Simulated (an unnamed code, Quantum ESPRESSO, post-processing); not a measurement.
Computed results, one entry a study.

```json
{"subject": "Li chain with a Cl atom bridging one bond: ballistic transmission", "lattice_ang": [[7.5, 0.0, 0.0], [0.0, 7.5, 0.0], [0.0, 0.0, 29.7]], "atoms": [["Li", 0.5, 0.5, 0.0], ["Li", 0.5, 0.5, 0.0993], ["Li", 0.5, 0.5, 0.1987], ["Li", 0.5, 0.5, 0.298], ["Li", 0.5, 0.5, 0.3973], ["Cl", 0.714, 0.5, 0.4503], ["Li", 0.5, 0.5, 0.5034], ["Li", 0.5, 0.5, 0.6027], ["Li", 0.5, 0.5, 0.702], ["Li", 0.5, 0.5, 0.8013], ["Li", 0.5, 0.5, 0.9007]], "method": "plane-wave DFT, PBE, GBRV ultrasoft pseudopotentials (and 2 further levels or steps)", "program": "Quantum ESPRESSO 7.5, the unnamed code and post-processing", "settings_of_one_run": "cutoff 34 Ry, smearing, Marzari-Vanderbilt smearing, smearing width 0.01 Ry, SCF threshold 1.00e-7 Ry, gbrv-pbe-1.5 potentials, 1×1×3 k-mesh, mpi ranks 2, pools 1, omp threads 1", "notes": "This run has no spin polarisation although its electron count is odd. The geometry is as built, not relaxed, and the leads are short.", "results": {"conductance_by_pwcond_in_doubt": "0 G₀", "conductance_by_dft": "0.242 G₀"}}
```

Measured cost of this study's runs, whether or not they are used above (PBE, Li10Cl, 11 atoms), on shared hosts:

| program | run | k-mesh | cutoff | hardware | wall time |
| --- | --- | --- | --- | --- | --- |
| unnamed code | SCF and transmission | 1×1×4 | 420 eV | 2 threads of Arm Neoverse V2 | 41 s |

Each time is that of one step. Some steps read the files of earlier runs, which need not all be listed here.

[Logs are printed without paths, hosts, clocks, repeated set-up lines and the standing remarks that a program may print on its own settings, such as how far it seeks lower states.]

[Hosts, paths, dates, database ids (printed as entryN), source tags and the programs' standing remarks are cut or masked in the printed files.]

[Maps of the electrostatic potential energy from the unnamed code leave out the sawtooth potential of an applied field or a dipole correction, so their vacuum need not be flat; planar profiles and work functions include it.]
